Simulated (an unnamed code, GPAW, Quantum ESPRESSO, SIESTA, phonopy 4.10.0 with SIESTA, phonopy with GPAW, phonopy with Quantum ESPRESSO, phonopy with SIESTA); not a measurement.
# NaY (Pm-3m): phonons from several programs, part 2 of 2

How far do programs and bases agree on the phonons of NaY (Pm-3m)?

Quantum ESPRESSO 7.5; DFT LDA, plane waves, GBRV ultrasoft pseudopotentials (first level; the others are named where they enter).

So far, highest frequency (cm⁻¹): step 5 (from forces to phonons, Quantum ESPRESSO LDA (own cell)) 189; step 8 (from forces to phonons, GPAW LDA (own cell)) 188.

The structure was built from a prototype and need not be the compound's stable phase.

## (10) Displaced cells, SIESTA PBEsol SZ

Strictly confined atomic orbitals (SZ) keep the basis small; forces then carry an error of the basis and a ripple from the real-space grid.

This step: DFT PBEsol, numerical atomic orbitals (SZ), PseudoDojo norm-conserving pseudopotentials converted to PSML (SIESTA 5.4.2).

File forces.py:

```python
import os
import numpy as np
from ase.io import read, write
from ase.units import Rydberg
from ase.calculators.siesta import Siesta
from ase.calculators.siesta.parameters import Species
from glob import glob

def calculator(label):
    return Siesta(label='siesta', directory=label, command='mpirun -n 4 siesta < PREFIX.fdf > PREFIX.out', xc='PBEsol', basis_set='SZ',
                  energy_shift=0.005 * Rydberg, mesh_cutoff=800 * Rydberg, spin='non-polarized', pseudo_path=os.path.abspath('pseudo'), symlink_pseudos=True,
                  species=[Species(symbol=e, basis_set='SZ', pseudopotential=e + '.psml') for e in ['Na', 'Y']],
                  fdf_arguments={'kgrid.MonkhorstPack': ['5 0 0 0.0', '0 5 0 0.0', '0 0 5 0.0'], 'SCF.DM.Tolerance': 1e-6, 'MaxSCFIterations': 200, 'SCF.MustConverge': True,
                                 'ElectronicTemperature': '0.1 eV', 'SCF.Mixer.Weight': 0.2, 'SCF.Mixer.History': 8, 'Diag.ParallelOverK': True,
                                 'Grid.CellSampling': ['0.5 0.5 0.0', '0.5 0.0 0.5', '0.0 0.5 0.5']})

forces = []
for name in sorted(glob('POSCAR-*')):
    atoms = read(name, format='vasp')
    atoms.calc = calculator(name.replace('POSCAR', 'disp'))
    forces.append(atoms.get_forces())
    print(name, 'energy', round(atoms.get_potential_energy(), 6), 'eV  largest force', round(float(abs(forces[-1]).max()), 5), 'eV/A', flush=True)
np.save('forces.npy', np.array(forces))
```

File POSCAR:

```
Na Y 
 1.0000000000000000
     3.8884444000000009    0.0000000000000000    0.0000000000000000
     0.0000000000000000    3.8884444000000009    0.0000000000000000
     0.0000000000000000    0.0000000000000000    3.8884444000000009
 Na  Y  
   1   1
Direct
  0.0000000000000000  0.0000000000000000  0.0000000000000000
  0.5000000000000000  0.5000000000000000  0.5000000000000000
```

File displace.py:

```python
import phonopy
from phonopy.interface.calculator import read_crystal_structure, write_supercells_with_displacements

cell, info = read_crystal_structure('POSCAR', interface_mode='vasp')
ph = phonopy.Phonopy(cell, supercell_matrix=[2, 2, 2], primitive_matrix='P')
ph.generate_displacements(distance=0.02)
write_supercells_with_displacements('vasp', ph.supercell, ph.supercells_with_displacements)
ph.save('phonopy_disp.yaml')
print(len(ph.supercells_with_displacements), 'displaced supercells of', len(ph.supercell), 'atoms')
```

The run is started by

```console
$ python displace.py
$ python forces.py
```

Numbers from this step:

* net force left over, by displaced cell: 0, 2.00e-5 eV/Å

The largest force component is 0.056 eV/Å.

## (11) From forces to phonons, SIESTA PBEsol SZ

File phonons.py:

```python
import numpy as np
import phonopy

ph = phonopy.load('phonopy_disp.yaml', produce_fc=False, is_nac=False)
f = np.load('forces.npy')
ph.forces = f - f.mean(axis=1, keepdims=True)
ph.produce_force_constants()
ph.symmetrize_force_constants()
ph.run_mesh([2, 2, 2], is_gamma_center=True)
for q, w, x in zip(ph.mesh.qpoints, ph.mesh.weights, ph.mesh.frequencies):
    print('q', np.round(q, 4), 'weight', w, 'THz', np.round(x, 3))
ph.run_mesh([15, 15, 15], is_gamma_center=True)
ph.run_thermal_properties(temperatures=[100, 300], cutoff_frequency=0.05)
for t, F, S, C in zip(*ph.thermal_properties.thermal_properties):
    print(f'T {t:.0f} K  F {F:.3f} kJ/mol  S {S:.3f} J/K/mol  Cv {C:.3f} J/K/mol')
```

The run is started by

```console
$ python phonons.py
```

Worked out from the results:

| Item | Value |
| --- | --- |
| share of modes beyond 3i cm⁻¹ on the dense interpolated mesh | 0.0243 |
| lowest frequency on the path | -29.74 cm⁻¹ |
| highest optical zone-centre mode (no LO-TO term) | 196.2 cm⁻¹ |
| lowest optical zone-centre mode | 196.2 cm⁻¹ |
| lowest mode on the q mesh (acoustic ones at the zone centre apart) | -11.75 cm⁻¹ |

No LO-TO term; unit eigenvectors of the mass-weighted matrix. Modes at Γ, with each element's share of the kinetic energy:

| mode | frequency (cm⁻¹) | symmetry | Na % | Y % |
| --- | --- | --- | --- | --- |
| 1 | 0.0 | T1u | 21 | 79 |
| 2 | 0.0 | T1u | 21 | 79 |
| 3 | 0.0 | T1u | 21 | 79 |
| 4 | 196.2 | T1u | 79 | 21 |
| 5 | 196.2 | T1u | 79 | 21 |
| 6 | 196.2 | T1u | 79 | 21 |

Frequencies (cm⁻¹) at each irreducible wavevector; negative means imaginary. Frequencies by wavevector:

| q (fractions) | star | mode 1 | mode 2 | mode 3 | mode 4 | mode 5 | mode 6 |
| --- | --- | --- | --- | --- | --- | --- | --- |
| 0 0 0 | 1 | 0 | 0 | 0 | 196.2 | 196.2 | 196.2 |
| -0.5 0 0 | 3 | 72.78 | 90.86 | 90.86 | 172.7 | 172.7 | 175.3 |
| -0.5 -0.5 0 | 3 | -11.75 | -11.75 | 96.48 | 174.4 | 208.9 | 208.9 |
| -0.5 -0.5 -0.5 | 1 | 110.1 | 110.1 | 110.1 | 176.9 | 176.9 | 176.9 |

The thermal lines of the log leave the imaginary modes out and are not taken as results.

The top of the spectrum, reached at another wavevector, goes from 189 cm⁻¹ in the first level to 209 cm⁻¹ in the same cell, which was relaxed with LDA and not with PBEsol. An imaginary mode of 12i cm⁻¹ appears.

## (12) Side by side: Quantum ESPRESSO LDA GBRV ultrasoft 45 (own cell) and SIESTA PBEsol SZ

Modes are paired by rank here, not by symmetry.

Worked out from the results:

```
root-mean-square difference             : 16.82 cm⁻¹
largest difference                      : 45.84 cm⁻¹
root-mean-square difference on the path : 12.4 cm⁻¹
largest difference on the path          : 49.9 cm⁻¹
```

The 12 of 21 modes that differ most. Frequencies side by side:

| q (reciprocal lattice) | mode | Quantum ESPRESSO LDA GBRV ultrasoft 45 (own cell) (cm⁻¹) | SIESTA PBEsol SZ (cm⁻¹) |
| --- | --- | --- | --- |
| 0 0 0 | 4 | 189 | 196.2 |
| 0 0 0 | 5 | 189 | 196.2 |
| 0 0 0 | 6 | 189 | 196.2 |
| -0.5 0 0 | 2 | 82.86 | 90.86 |
| -0.5 0 0 | 3 | 82.86 | 90.86 |
| -0.5 -0.5 0 | 1 | 34.09 | -11.75 |
| -0.5 -0.5 0 | 2 | 34.09 | -11.75 |
| -0.5 -0.5 0 | 3 | 79.41 | 96.48 |
| -0.5 -0.5 0 | 5 | 188.1 | 208.9 |
| -0.5 -0.5 0 | 6 | 188.1 | 208.9 |
| -0.5 -0.5 -0.5 | 4 | 169.9 | 176.9 |
| -0.5 -0.5 -0.5 | 5 | 169.9 | 176.9 |

Lines: Quantum ESPRESSO LDA GBRV ultrasoft 45 (own cell). The phonon branches at the labelled points (cm⁻¹):

| point | branch 1 | branch 2 | branch 3 | branch 4 | branch 5 | branch 6 |
| --- | --- | --- | --- | --- | --- | --- |
| Γ | 0 | 0 | 0 | 189 | 189 | 189 |
| halfway | 50 | 54 | 54 | 180 | 180 | 180 |
| X | 75 | 83 | 83 | 167 | 167 | 169 |
| halfway | 56 | 60 | 81 | 168 | 178 | 180 |
| M | 34 | 34 | 79 | 170 | 188 | 188 |
| halfway | 7 | 68 | 83 | 169 | 174 | 188 |
| Γ | 0 | 0 | 0 | 189 | 189 | 189 |
| halfway | 60 | 60 | 82 | 171 | 180 | 180 |
| R | 110 | 110 | 110 | 170 | 170 | 170 |
| halfway | 67 | 67 | 90 | 169 | 180 | 180 |
| X | 75 | 83 | 83 | 167 | 167 | 169 |
| R | 110 | 110 | 110 | 170 | 170 | 170 |
| halfway | 77 | 77 | 96 | 170 | 181 | 181 |
| M | 34 | 34 | 79 | 170 | 188 | 188 |

The same for SIESTA PBEsol SZ:

| point | branch 1 | branch 2 | branch 3 | branch 4 | branch 5 | branch 6 |
| --- | --- | --- | --- | --- | --- | --- |
| Γ | 0 | 0 | 0 | 196 | 196 | 196 |
| X | 73 | 91 | 91 | 173 | 173 | 175 |
| M | -12 | -12 | 96 | 174 | 209 | 209 |
| Γ | 0 | 0 | 0 | 196 | 196 | 196 |
| R | 110 | 110 | 110 | 177 | 177 | 177 |
| X | 73 | 91 | 91 | 173 | 173 | 175 |
| R | 110 | 110 | 110 | 177 | 177 | 177 |
| M | -12 | -12 | 96 | 174 | 209 | 209 |

Differences on the mesh leave out the acoustic modes at Γ and count each listed wavevector once.

The largest difference on the solved modes is 45.8 cm⁻¹, 24 % of the first level's highest frequency, between 34 and 12i cm⁻¹ as paired by rank.

## (13) All levels side by side

Results are set side by side.

No LO-TO term in any row. Ladder, by row:

| level | volume (Å³/atom) | highest (cm⁻¹) | mean of the real modes (cm⁻¹) | deepest imaginary point, path included (cm⁻¹; 0: none) | zero-point energy (eV/cell) | supercell |
| --- | --- | --- | --- | --- | --- | --- |
| Quantum ESPRESSO LDA GBRV ultrasoft 45 (own cell) | 29.4 | 189 | 121.5 | -10.3 | – | 2x2x2 |
| GPAW LDA 650 (own cell) | 29.46 | 188.4 | 121.3 | -10.5 | – | 2x2x2 |
| SIESTA PBEsol SZ | 29.4 | 208.9 | 129.1 | -29.7 | – | 2x2x2 |

The highest mode spans 188.4 to 208.9 cm⁻¹ over the rows.

## (14) Results

```yaml
space_group_after_relaxation: Pm-3m
highest_optical_zone_centre_mode_no_lo_to_term_first_level: 189 cm⁻¹
lowest_mode_on_the_q_mesh_acoustic_ones_at_the_zone_centre_apart_first_level: 34.1 cm⁻¹
highest_frequency_quantum_espresso_lda_gbrv_ultrasoft_45_own_cell: 189 cm⁻¹
highest_frequency_gpaw_lda_650_own_cell: 188.4 cm⁻¹
highest_frequency_siesta_pbesol_sz: 208.9 cm⁻¹
```

In words: In the first level's cell, SIESTA PBEsol SZ misses Quantum ESPRESSO LDA GBRV ultrasoft 45 by 8.9 % of its highest frequency (root mean square). Each in its own relaxed cell, GPAW LDA 650 misses Quantum ESPRESSO LDA GBRV ultrasoft 45 by 0.17 % of its highest frequency (root mean square). With Quantum ESPRESSO LDA, NaY is stable on the wavevectors solved, and its spectrum reaches 189 cm⁻¹. GPAW LDA 650 (own cell) and SIESTA PBEsol SZ stand 9.0 % apart by the same measure. Imaginary modes count as negative numbers here; near zero a small change of the force constants moves a frequency far, so these shares overstate differences in soft modes and another measure could rank the levels otherwise. The levels ran on unlike k meshes (4×4×4 and 5×5×5), which enters the differences in a metal. Where modes are paired by rank, a crossing of modes can hide larger changes than these shares show. These are harmonic frequencies at zero temperature: anharmonic shifts and linewidths and thermal expansion are left out. In a metal the frequencies hang on the k mesh and the smearing, most of all near Kohn anomalies. The unnamed code's run uses PAW files made for PBE under another functional. The q mesh stands for a supercell only 7.8 Å across, so branches between the solved wavevectors are rough. The structure is a hypothetical one, built on a prototype. The electrons are smeared by 0.1 eV in the forces, which acts like an electron temperature; in a metal or semimetal, modes can move by several per cent with it and with the k mesh.

[Host names and launcher messages were left out of these logs when they were recorded.]

[Logs are printed without paths, hosts, clocks, repeated set-up lines and the standing remarks that a program may print on its own settings, such as how far it seeks lower states.]

[Hosts, paths, dates, database ids (printed as entryN), source tags and the programs' standing remarks are cut or masked in the printed files.]
